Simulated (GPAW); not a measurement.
# Ballistic transport through a Li chain with a Pt atom on top of one atom, from relaxation to T(E)

How well does a Li chain with a Pt atom on top of one atom conduct once its atoms have relaxed, and how much do cheaper levels lose?

Main program and level: GPAW 26.7.0; GPAW LCAO, PAW setups; relaxation of the junction within the symmetry of its start, lead ends held, in the first sound run; inputs show where later runs differ.

Report form: the programs' logs are mostly left out.

## Step 1: The structure

The cell holds 14 atoms: 13 Li and 1 Pt. Cell: a = 9.000 Å, b = 9.000 Å, c = 38.350 Å, α = 90.0°, β = 90.0°, γ = 90.0°. Regions: left lead, 6 atoms (6 Li); channel, 2 atoms (1 Li and 1 Pt); right lead, 6 atoms (6 Li). Vacuum lies along a and b. The structure is stacked along c, and the current runs across the ab planes.

## Step 2: Relaxation

Transmission follows bond lengths closely, so the atoms between the held lead ends are relaxed first, within whatever symmetry the start has.

Contents of run.py:

```python
import json
from ase import Atoms
from ase.constraints import FixAtoms
from ase.optimize import BFGS
from gpaw import GPAW, FermiDirac

device = Atoms(
    ['Li', 'Li', 'Li', 'Li', 'Li', 'Li', 'Li', 'Pt', 'Li', 'Li', 'Li', 'Li', 'Li', 'Li'],
    positions=[
        [4.50000, 4.50000, 1.47500],
        [4.50000, 4.50000, 4.42500],
        [4.50000, 4.50000, 7.37500],
        [4.50000, 4.50000, 10.32500],
        [4.50000, 4.50000, 13.27500],
        [4.50000, 4.50000, 16.22500],
        [4.50000, 4.50000, 19.17500],
        [6.95800, 4.50000, 19.17500],
        [4.50000, 4.50000, 22.12500],
        [4.50000, 4.50000, 25.07500],
        [4.50000, 4.50000, 28.02500],
        [4.50000, 4.50000, 30.97500],
        [4.50000, 4.50000, 33.92500],
        [4.50000, 4.50000, 36.87500]],
    cell=[[9.0, 0.0, 0.0], [0.0, 9.0, 0.0], [0.0, 0.0, 38.35]],
    pbc=True)

device.set_constraint(FixAtoms([0, 1, 2, 3, 4, 9, 10, 11, 12, 13]))
device.calc = GPAW(mode='lcao', basis='dzp', xc='PBE', h=0.18,
                   kpts={'size': (1, 1, 2), 'gamma': True},
                   symmetry={'tolerance': 1e-3, 'extra_ids': [1, 1, 1, 1, 1, 0, 0, 0, 0, 1, 1, 1, 1, 1]},
                   occupations=FermiDirac(0.1), maxiter=250,
                   mixer=dict(beta=0.1, nmaxold=8, weight=100.0),
                   convergence=dict(density=0.0001), txt='relax.txt')
path = []
opt = BFGS(device, maxstep=0.15)
opt.attach(lambda: path.append((device.get_potential_energy(), device.positions.tolist(), device.get_forces().tolist())))
relaxed = bool(opt.run(fmax=0.05, steps=50))
json.dump(dict(relaxed=relaxed, path=path, positions=device.positions.tolist(), moments=device.get_magnetic_moments().tolist(),
               forces=device.get_forces(apply_constraint=False).tolist()), open('result.json', 'w'))
```

The run is started by

```
$ OMP_NUM_THREADS=1 OPENBLAS_NUM_THREADS=1 python run.py
```

It took 10 min on 1 thread of Arm Neoverse V2, shared host; peak memory 1.5 GiB.

The steps of the relaxation (22 of 23):

| step | energy less that of the first step (eV) | largest force (eV/Å) |
| --- | --- | --- |
| 1 | 0.0000 | 1.6637 |
| 2 | -0.0574 | 1.6013 |
| 3 | -0.3335 | 0.7492 |
| 4 | -0.3631 | 1.9033 |
| 5 | -0.4096 | 0.9344 |
| 6 | -0.4462 | 0.8228 |
| 7 | -0.7460 | 0.7612 |
| 8 | -1.0511 | 1.1236 |
| 9 | -1.3500 | 1.3171 |
| 10 | -1.6238 | 1.3728 |
| 11 | -1.8482 | 1.2989 |
| 13 | -2.0814 | 0.9718 |
| 14 | -2.1107 | 0.9793 |
| 15 | -2.2008 | 0.8399 |
| 16 | -2.3002 | 0.3022 |
| 17 | -2.3333 | 0.2422 |
| 18 | -2.3556 | 0.4037 |
| 19 | -2.3622 | 0.3446 |
| 20 | -2.3683 | 0.2937 |
| 21 | -2.4042 | 0.0647 |
| 22 | -2.4065 | 0.0893 |
| 23 | -2.4071 | 0.0281 |

The atoms that moved most (Å):

| atom | dx | dy | dz | length |
| --- | --- | --- | --- | --- |
| Li9 | 0.937 | 0.000 | -0.630 | 1.129 |
| Li6 | 0.937 | 0.000 | 0.630 | 1.129 |
| Pt8 | -0.992 | 0.000 | 0.000 | 0.992 |
| Li7 | -0.794 | 0.000 | 0.000 | 0.794 |

The relaxation lowered the energy of the cell by 2.41 eV (energies extrapolated to zero smearing; the optimiser's log prints free energies). The largest force left on a free atom is 0.028 eV/Å.

## Step 3: GPAW, dzp

Localised orbitals split the wire into layers that couple to their neighbours alone, which is what the Green's function method needs; double zeta with polarisation is the usual level for numbers.

This step: GPAW LCAO, PAW setups; Landauer transmission from Green's functions with principal layers (ASE), zero bias (GPAW 26.7.0).

Contents of run.py:

```python
import json
import numpy as np
from ase import Atoms
from ase.transport.calculators import TransportCalculator
from gpaw import GPAW, FermiDirac
from gpaw.lcao.tools import get_lcao_hamiltonian
from scipy.linalg import eigh

# The junction with lead layers at both ends, along the third cell vector
device = Atoms(
    ['Li', 'Li', 'Li', 'Li', 'Li', 'Li', 'Li', 'Pt', 'Li', 'Li', 'Li', 'Li', 'Li', 'Li'],
    positions=[
        [4.50000, 4.50000, 1.47500],
        [4.50000, 4.50000, 4.42500],
        [4.50000, 4.50000, 7.37500],
        [4.50000, 4.50000, 10.32500],
        [4.50000, 4.50000, 13.27500],
        [5.43664, 4.50000, 16.85452],
        [3.70567, 4.50000, 19.17500],
        [5.96594, 4.50000, 19.17500],
        [5.43664, 4.50000, 21.49548],
        [4.50000, 4.50000, 25.07500],
        [4.50000, 4.50000, 28.02500],
        [4.50000, 4.50000, 30.97500],
        [4.50000, 4.50000, 33.92500],
        [4.50000, 4.50000, 36.87500]],
    cell=[[9.0, 0.0, 0.0], [0.0, 9.0, 0.0], [0.0, 0.0, 38.35]],
    pbc=True)

# One principal layer of the lead: the first 3 atoms of the device
lead = Atoms(
    ['Li', 'Li', 'Li'],
    positions=[
        [4.50000, 4.50000, 1.47500],
        [4.50000, 4.50000, 4.42500],
        [4.50000, 4.50000, 7.37500]],
    cell=[[9.0, 0.0, 0.0], [0.0, 9.0, 0.0], [0.0, 0.0, 8.85]],
    pbc=True)

settings = dict(mode='lcao', basis='dzp', xc='PBE', h=0.2,
                occupations=FermiDirac(0.1), maxiter=250,
                mixer=dict(beta=0.1, nmaxold=8, weight=100.0),
                convergence=dict(density=0.0001))
energies = np.arange(-2, 2 + 1e-9, 0.025)
eta = 0.0001
n1, n2 = 1, 1
# k and -k transmit alike, so half of the mesh across the current serves
mesh = [(i, j) for i in range(n1) for j in range(n2) if (i, j) <= (-i % n1, -j % n2)]
weights = np.array([1 if (i, j) == (-i % n1, -j % n2) else 2 for i, j in mesh]) / (n1 * n2)

# [... helper functions left out ...]
fermi_lead = ground_state(lead, (1, 1, 13), 'lead.txt')
fermi_device = ground_state(device, (1, 1, 2), 'device.txt')
# [... loop over the mesh left out, but for ...]
        # Shift the lead onto the potential of the device's first layer
        shift = ((H[:, 0, 0] - H0[:, 0, 0]) / S0[0, 0]).real.mean()
# [...]
kT = 8.617333e-5 * 300
bias = [0.1, 0.2, 0.5, 1.0, 1.5, 2.0]
# [... integrals and printing left out ...]
```

Wall time 30 s (1 thread); peak memory 1.1 GiB.

This step gave:

```
conductance                                             : 0.4061 G₀
thermopower                                             : -13.63 μV/K
largest coupling past the next principal layer          : 1.28e-8 eV
largest misfit of the first principal layer             : 0.01182 eV
shift that aligns the lead                              : -6.20e-4 eV
basis functions of the junction                         : 92
basis functions of a principal layer                    : 15
transmission at the Fermi level (one spin)              : 0.4063
open channels of the lead at the Fermi level (one spin) : 1
```

One spin. Table of transmission, zone mean by energy, zero at the Fermi level:

| energy (eV) | transmission, zone mean |
| --- | --- |
| -2.000 | 0 |
| -1.900 | 0 |
| -1.800 | 0 |
| -1.700 | 0 |
| -1.600 | 0 |
| -1.500 | 0 |
| -1.400 | 0 |
| -1.300 | 0 |
| -1.200 | 0 |
| -1.100 | 0 |
| -1.000 | 0 |
| -0.900 | 0 |
| -0.800 | 1.6e-11 |
| -0.700 | 0.00373 |
| -0.600 | 0.0344 |
| -0.575 | 0.911 |
| -0.500 | 0.161 |
| -0.400 | 0.152 |
| -0.300 | 0.194 |
| -0.200 | 0.257 |
| -0.100 | 0.330 |
| 0.000 | 0.406 |
| 0.100 | 0.481 |
| 0.200 | 0.553 |
| 0.300 | 0.615 |
| 0.400 | 0.660 |
| 0.500 | 0.678 |
| 0.600 | 0.664 |
| 0.700 | 0.595 |
| 0.800 | 0.434 |
| 0.900 | 0.0987 |
| 1.000 | 0.312 |
| 1.100 | 0.922 |
| 1.200 | 0.998 |
| 1.300 | 0.982 |
| 1.400 | 0.954 |
| 1.500 | 0.928 |
| 1.600 | 0.902 |
| 1.700 | 0.876 |
| 1.800 | 0.849 |
| 1.900 | 0.817 |
| 2.000 | 0.776 |

Crossings of the lead's bands, unfolded to its shortest repeat. Table of open channels, zone mean by energy, zero at the Fermi level:

energy (eV), open channels, zone mean and a bar:
```
   -0.800       0.00 
   -0.700       1.00 ##############################
   -0.600       1.00 ##############################
   -0.500       1.00 ##############################
   -0.400       1.00 ##############################
   -0.300       1.00 ##############################
   -0.200       1.00 ##############################
   -0.100       1.00 ##############################
    0.000       1.00 ##############################
    0.100       1.00 ##############################
    0.200       1.00 ##############################
    0.300       1.00 ##############################
    0.400       1.00 ##############################
    0.500       1.00 ##############################
    0.600       1.00 ##############################
    0.700       1.00 ##############################
    0.800       1.00 ##############################
    0.900       1.00 ##############################
    1.000       1.00 ##############################
    1.100       1.00 ##############################
    1.200       1.00 ##############################
    1.300       1.00 ##############################
    1.400       1.00 ##############################
    1.500       1.00 ##############################
    1.600       1.00 ##############################
    1.700       1.00 ##############################
    1.800       1.00 ##############################
    1.900       1.00 ##############################
    2.000       1.00 ##############################
```

Not self-consistent under bias; the bias window is split evenly. The current through one cell, from the zero-bias transmission by bias:

| bias (V) | current through one cell, from the zero-bias transmission (μA) |
| --- | --- |
| 0.100 | 3.15 |
| 0.200 | 6.29 |
| 0.500 | 15.7 |
| 1.000 | 31.6 |
| 1.500 | 46.2 |
| 2.000 | 51.5 |

Transmission of the three most open eigenchannels against energy, zero at the Fermi level:

| energy (eV) | channel 1 | channel 2 = channel 3 |
| --- | --- | --- |
| -0.800 | 1.6e-11 | 0 |
| -0.600 | 0.0344 | 0 |
| -0.400 | 0.152 | 0 |
| -0.200 | 0.257 | 0 |
| 0.000 | 0.406 | 0 |
| 0.200 | 0.553 | 0 |
| 0.400 | 0.660 | 0 |
| 0.600 | 0.664 | 0 |
| 0.800 | 0.434 | 0 |
| 1.000 | 0.312 | 0 |
| 1.200 | 0.998 | 0 |
| 1.400 | 0.954 | 0 |
| 1.600 | 0.902 | 0 |
| 1.800 | 0.849 | 0 |
| 2.000 | 0.776 | 0 |

Couplings past the next layer reach 1.3e-8 eV, small enough to drop; the matrix elements of the cell's first layer differ from the bulk lead's by up to 0.012 eV. That layer keeps its own values in the calculation, and only beyond it is the lead taken as perfect. The Fermi levels of lead and junction count from different zeros of potential, one for each periodic cell; with both set to zero, the small remaining shift is what aligns them. Without spin-orbit coupling, which is large for these atoms, channel counts and T are those of the scalar-relativistic bands. By hand: G = 0.4061 × 77.48 μS = 31.5 μS, a resistance of 31.8 kΩ; at 0.1 V a linear junction would pass 3.15 μA, and the integral over the bias window gives 3.15 μA. Mott's formula, S = -(π²/3)(k_B²T/e) d ln T/dE, has the prefactor 7.33 μV/K·eV at 300 K; T = 0.3873 at -0.025 eV and 0.4253 at 0.025 eV give a slope of 1.87 per eV and S = -13.7 μV/K, beside -13.6 μV/K from the thermal integral, which interpolates the same grid.

## Step 4: Single-zeta polarised basis

The second zeta is dropped, the polarisation orbitals stay.

Changes to run.py since step 3:

```diff
@@ -39,3 +39,3 @@
 
-settings = dict(mode='lcao', basis='dzp', xc='PBE', h=0.2,
+settings = dict(mode='lcao', basis='szp(dzp)', xc='PBE', h=0.2,
                 occupations=FermiDirac(0.1), maxiter=250,
```

The job ended after 27 s (1 thread; peak memory 1.1 GiB).

This step gave:

* conductance: 0.5522 G₀
* thermopower: -12.10 μV/K
* largest coupling past the next principal layer: 1.26e-8 eV
* largest misfit of the first principal layer: 0.01233 eV
* shift that aligns the lead: -0.001250 eV
* basis functions of the junction: 67
* basis functions of a principal layer: 12
* transmission at the Fermi level (one spin): 0.5521

One spin. Table of transmission, zone mean by energy, zero at the Fermi level:

energy (eV), transmission, zone mean and a bar:
```
   -2.000      0.000 
   -1.900      0.000 
   -1.800      0.000 
   -1.700      0.000 
   -1.600      0.000 
   -1.500      0.000 
   -1.400      0.000 
   -1.300      0.000 
   -1.200      0.000 
   -1.100      0.000 
   -1.000      0.000 
   -0.900      0.000 
   -0.800      0.000 
   -0.700      0.012 
   -0.600      0.022 #
   -0.500      0.015 
   -0.400      0.881 ##########################
   -0.300      0.341 ##########
   -0.200      0.380 ###########
   -0.100      0.461 ##############
    0.000      0.552 #################
    0.100      0.644 ###################
    0.200      0.731 ######################
    0.300      0.805 ########################
    0.400      0.860 ##########################
    0.500      0.890 ###########################
    0.550      0.895 ###########################
    0.600      0.894 ###########################
    0.700      0.844 #########################
    0.800      0.582 #################
    0.900      0.088 ###
    1.000      0.799 ########################
    1.100      0.942 ############################
    1.200      0.980 #############################
    1.300      0.995 ##############################
    1.400      0.999 ##############################
    1.500      0.994 ##############################
    1.600      0.980 #############################
    1.700      0.955 #############################
    1.800      0.917 ############################
    1.900      0.860 ##########################
    2.000      0.780 #######################
```

Crossings of the lead's bands, unfolded to its shortest repeat. Table of open channels, zone mean by energy, zero at the Fermi level:

| energy (eV) | open channels, zone mean |
| --- | --- |
| -0.800 | 0 |
| -0.700 | 1 |
| -0.600 | 1 |
| -0.500 | 1 |
| -0.400 | 1 |
| -0.300 | 1 |
| -0.200 | 1 |
| -0.100 | 1 |
| 0.000 | 1 |
| 0.100 | 1 |
| 0.200 | 1 |
| 0.300 | 1 |
| 0.400 | 1 |
| 0.500 | 1 |
| 0.600 | 1 |
| 0.700 | 1 |
| 0.800 | 1 |
| 0.900 | 1 |
| 1.000 | 1 |
| 1.100 | 1 |
| 1.200 | 1 |
| 1.300 | 1 |
| 1.400 | 1 |
| 1.500 | 1 |
| 1.600 | 1 |
| 1.700 | 1 |
| 1.800 | 1 |
| 1.900 | 1 |
| 2.000 | 1 |

Not self-consistent under bias; the bias window is split evenly. Table of current through one cell, from the zero-bias transmission by bias:

| bias (V) | current through one cell, from the zero-bias transmission (μA) |
| --- | --- |
| 0.100 | 4.28 |
| 0.200 | 8.56 |
| 0.500 | 21.5 |
| 1.000 | 43.9 |
| 1.500 | 60.8 |
| 2.000 | 69.6 |

Table of transmission of the three most open eigenchannels by energy, zero at the Fermi level:

| energy (eV) | channel 1 | channel 2 = channel 3 |
| --- | --- | --- |
| -0.800 | 3.3e-12 | 0 |
| -0.700 | 0.0122 | 0 |
| -0.600 | 0.0220 | 0 |
| -0.500 | 0.0155 | 0 |
| -0.400 | 0.881 | 0 |
| -0.300 | 0.341 | 0 |
| -0.200 | 0.380 | 0 |
| -0.100 | 0.461 | 0 |
| 0.000 | 0.552 | 0 |
| 0.100 | 0.644 | 0 |
| 0.200 | 0.731 | 0 |
| 0.300 | 0.805 | 0 |
| 0.400 | 0.860 | 0 |
| 0.500 | 0.890 | 0 |
| 0.600 | 0.894 | 0 |
| 0.700 | 0.844 | 0 |
| 0.800 | 0.582 | 0 |
| 0.900 | 0.0878 | 0 |
| 1.000 | 0.799 | 0 |
| 1.100 | 0.942 | 0 |
| 1.200 | 0.980 | 0 |
| 1.300 | 0.995 | 0 |
| 1.400 | 0.999 | 0 |
| 1.500 | 0.994 | 0 |
| 1.600 | 0.980 | 0 |
| 1.700 | 0.955 | 0 |
| 1.800 | 0.917 | 0 |
| 1.900 | 0.860 | 0 |
| 2.000 | 0.780 | 0 |

The conductance, 0.552 G₀, lies 36 % above that of the dzp run.

## Step 5: GPAW, sz: basis = "sz(dzp)"

The minimal basis is the cheapest rung: no second zeta and no polarisation.

Changes to run.py since step 4:

```diff
@@ -39,3 +39,3 @@
 
-settings = dict(mode='lcao', basis='szp(dzp)', xc='PBE', h=0.2,
+settings = dict(mode='lcao', basis='sz(dzp)', xc='PBE', h=0.2,
                 occupations=FermiDirac(0.1), maxiter=250,
```

Wall time 27 s (1 thread); peak memory 1 GiB.

Numbers from this step:

| Quantity | Value |
| --- | --- |
| conductance | 0.9287 G₀ |
| thermopower | -3.857 μV/K |
| largest coupling past the next principal layer | 1.25e-8 eV |
| largest misfit of the first principal layer | 0.004507 eV |
| shift that aligns the lead | -0.003939 eV |
| basis functions of the junction | 25 |
| basis functions of a principal layer | 3 |
| transmission at the Fermi level (one spin) | 0.9319 |

One spin. The transmission, zone mean by energy, zero at the Fermi level:

| energy (eV) | transmission, zone mean |
| --- | --- |
| -2.000 | 0 |
| -1.900 | 0 |
| -1.800 | 0 |
| -1.700 | 0 |
| -1.600 | 0 |
| -1.500 | 0 |
| -1.400 | 0 |
| -1.300 | 0 |
| -1.200 | 0 |
| -1.100 | 0 |
| -1.000 | 0.168 |
| -0.900 | 0.978 |
| -0.800 | 0.179 |
| -0.700 | 0.00852 |
| -0.600 | 0.0158 |
| -0.500 | 0.106 |
| -0.400 | 0.273 |
| -0.300 | 0.477 |
| -0.200 | 0.655 |
| -0.100 | 0.870 |
| 0.000 | 0.932 |
| 0.100 | 0.967 |
| 0.200 | 0.983 |
| 0.275 | 0.987 |
| 0.300 | 0.987 |
| 0.400 | 0.963 |
| 0.500 | 0.260 |
| 0.600 | 0.671 |
| 0.700 | 0.811 |
| 0.800 | 0.833 |
| 0.850 | 0.834 |
| 0.900 | 0.832 |
| 1.000 | 0.824 |
| 1.100 | 0.813 |
| 1.200 | 0.801 |
| 1.300 | 0.789 |
| 1.400 | 0.778 |
| 1.500 | 0.769 |
| 1.600 | 0.762 |
| 1.700 | 0.759 |
| 1.800 | 0.760 |
| 1.900 | 0.766 |
| 2.000 | 0.779 |

The conductance, 0.929 G₀, lies 129 % above that of the dzp run.

## Step 6: revPBE in the dzp basis: xc = "revPBE"

Back in the dzp basis, the functional changes from PBE to revPBE, to set the spread between functionals beside that between bases.

Changes to run.py since step 5:

```diff
@@ -39,3 +39,3 @@
 
-settings = dict(mode='lcao', basis='sz(dzp)', xc='PBE', h=0.2,
+settings = dict(mode='lcao', basis='dzp', xc='revPBE', h=0.2,
                 occupations=FermiDirac(0.1), maxiter=250,
```

Run time: 28 s. Hardware: 1 thread; peak memory 1.1 GiB.

This step gave:

```
conductance                                    : 0.3790 G₀
thermopower                                    : -12.96 μV/K
largest coupling past the next principal layer : 1.32e-8 eV
largest misfit of the first principal layer    : 0.01332 eV
shift that aligns the lead                     : -1.76e-4 eV
basis functions of the junction                : 92
basis functions of a principal layer           : 15
transmission at the Fermi level (one spin)     : 0.3789
```

The conductance, 0.379 G₀, lies 6.7 % below that of the dzp run.

## Step 7: The structure as built: geometry = "as built"

The dzp basis with PBE on the structure as first built shows what the relaxation was worth.

Changes to run.py since step 6:

```diff
@@ -17,6 +17,6 @@
         [4.50000, 4.50000, 13.27500],
-        [5.43664, 4.50000, 16.85452],
-        [3.70567, 4.50000, 19.17500],
-        [5.96594, 4.50000, 19.17500],
-        [5.43664, 4.50000, 21.49548],
+        [4.50000, 4.50000, 16.22500],
+        [4.50000, 4.50000, 19.17500],
+        [6.95800, 4.50000, 19.17500],
+        [4.50000, 4.50000, 22.12500],
         [4.50000, 4.50000, 25.07500],
@@ -39,3 +39,3 @@
 
-settings = dict(mode='lcao', basis='dzp', xc='revPBE', h=0.2,
+settings = dict(mode='lcao', basis='dzp', xc='PBE', h=0.2,
                 occupations=FermiDirac(0.1), maxiter=250,
```

It took 39 s on 1 thread; peak memory 1.1 GiB.

Numbers from this step:

```
conductance                                    : 0.1022 G₀
thermopower                                    : 15.03 μV/K
largest coupling past the next principal layer : 1.28e-8 eV
largest misfit of the first principal layer    : 0.01373 eV
shift that aligns the lead                     : 9.21e-4 eV
transmission at the Fermi level (one spin)     : 0.1042
```

One spin. Table of transmission, zone mean by energy, zero at the Fermi level:

| energy (eV) | transmission, zone mean |
| --- | --- |
| -2.000 | 0 |
| -1.900 | 0 |
| -1.800 | 0 |
| -1.700 | 0 |
| -1.600 | 0 |
| -1.500 | 0 |
| -1.400 | 0 |
| -1.300 | 0 |
| -1.200 | 0 |
| -1.100 | 0 |
| -1.000 | 0 |
| -0.900 | 0 |
| -0.800 | 1.5e-9 |
| -0.700 | 0.118 |
| -0.600 | 0.922 |
| -0.500 | 0.194 |
| -0.400 | 0.111 |
| -0.300 | 0.106 |
| -0.200 | 0.114 |
| -0.100 | 0.117 |
| 0.000 | 0.104 |
| 0.100 | 0.0749 |
| 0.200 | 0.0372 |
| 0.300 | 0.00602 |
| 0.400 | 0.00694 |
| 0.500 | 0.0906 |
| 0.600 | 0.304 |
| 0.700 | 0.587 |
| 0.800 | 0.800 |
| 0.900 | 0.914 |
| 1.000 | 0.965 |
| 1.100 | 0.985 |
| 1.200 | 0.993 |
| 1.300 | 0.995 |
| 1.350 | 0.995 |
| 1.400 | 0.995 |
| 1.500 | 0.992 |
| 1.600 | 0.986 |
| 1.700 | 0.973 |
| 1.800 | 0.949 |
| 1.900 | 0.906 |
| 2.000 | 0.829 |

The conductance, 0.102 G₀, lies 75 % below that of the dzp run.

## Step 8: Cost and result by level

Times are for 1 thread of Arm Neoverse V2, shared host. Results by setting:

| no. | run | conductance (G₀) | time | memory (GiB) |
| --- | --- | --- | --- | --- |
| 1 | dzp | 0.4061 | 30 s | 1.1 |
| 2 | szp | 0.5522 | 27 s | 1.1 |
| 3 | sz | 0.9287 | 27 s | 1.0 |
| 4 | dzp revPBE | 0.3790 | 28 s | 1.1 |
| 5 | asbuilt | 0.1022 | 39 s | 1.1 |

(Part 1 of 2 ends here.)

[Logs are printed without paths, hosts, clocks, repeated set-up lines and the standing remarks that a program may print on its own settings, such as how far it seeks lower states.]

[Hosts, paths, dates, database ids (printed as entryN), source tags and the programs' standing remarks are cut or masked in the printed files.]
